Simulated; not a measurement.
Computed results, one entry a study.

```cif
data_alpd
_symmetry_space_group_name_H-M 'R-3m:H'
_symmetry_Int_Tables_number 166
_cell_length_a 2.9197
_cell_length_b 2.9197
_cell_length_c 12.1991
_cell_angle_alpha 90.000
_cell_angle_beta 90.000
_cell_angle_gamma 120.000
_cell_volume 90.06
loop_
_atom_site_label
_atom_site_type_symbol
_atom_site_symmetry_multiplicity
_atom_site_Wyckoff_symbol
_atom_site_fract_x
_atom_site_fract_y
_atom_site_fract_z
_atom_site_occupancy
Al1 Al 3 a 0.00000 0.00000 0.00000 1
Pd1 Pd 3 b 0.66667 0.33333 0.83333 1
_calc_subject 'λ, α²F and ρ(T) of AlPd in the L11 ordering'
_calc_method 'DFT PBE, scalar-relativistic, plane waves, PAW'
_calc_program 'unnamed code'
_calc_settings_of_one_run 'cutoff 420 eV, 6×6×6 k-mesh, Methfessel-Paxton occupations, smearing width 0.2 eV, 12×12×12 scattering mesh, electron occupations off, 2×2×2 q-mesh'
_calc_cost '9 runs, 10 min in all on 4 threads of Arm Neoverse V2, shared host (the runs of this entry)'
_calc_notes 'The structure was built from a prototype and need not be the compound’s stable phase. The resistivity is not converged: the component that moves most changes by 25 % between the two finest meshes at 300 K. The structure is a hand-built model. In the run quoted no mode is imaginary at the wavevectors of the 2×2×2 mesh; wavevectors off that mesh are interpolated. Only scattering by harmonic phonons counts; impurities, grain boundaries and thermal expansion are left out. The structure was built by hand as an ordered model, and its stability against other phases was not tested.'
_calc_run 'PBE, q 2×2×2, k 6×6×6, scattering 12×12×12'
_calc_coupling_constant_lambda '0.254'
_calc_log_mean_phonon_energy_omega_log '17.6 meV'
_calc_states_at_the_fermi_level '0.281 states/eV/spin/cell'
_calc_resistivity_at_300_k_principal_values '3.47, 8.12, 8.12 μΩ cm'
_calc_drude_plasma_energy '7.03 eV'
_calc_resistivity_times_mean_free_path '11.3 × 10⁻¹⁶ Ω m²'
_calc_hall_coefficient_at_300_k '-4.0 × 10⁻¹¹ m³/C'
_calc_change_between_its_two_finest_scattering_meshes 'λ 5 %, resistivity at 300 K 25 %'
_calc_time_of_that_run '42 s'
```

[Logs are printed without paths, hosts, clocks, repeated set-up lines and the standing remarks that a program may print on its own settings, such as how far it seeks lower states.]

[Hosts, paths, dates, database ids (printed as entryN), source tags and the programs' standing remarks are cut or masked in the printed files.]
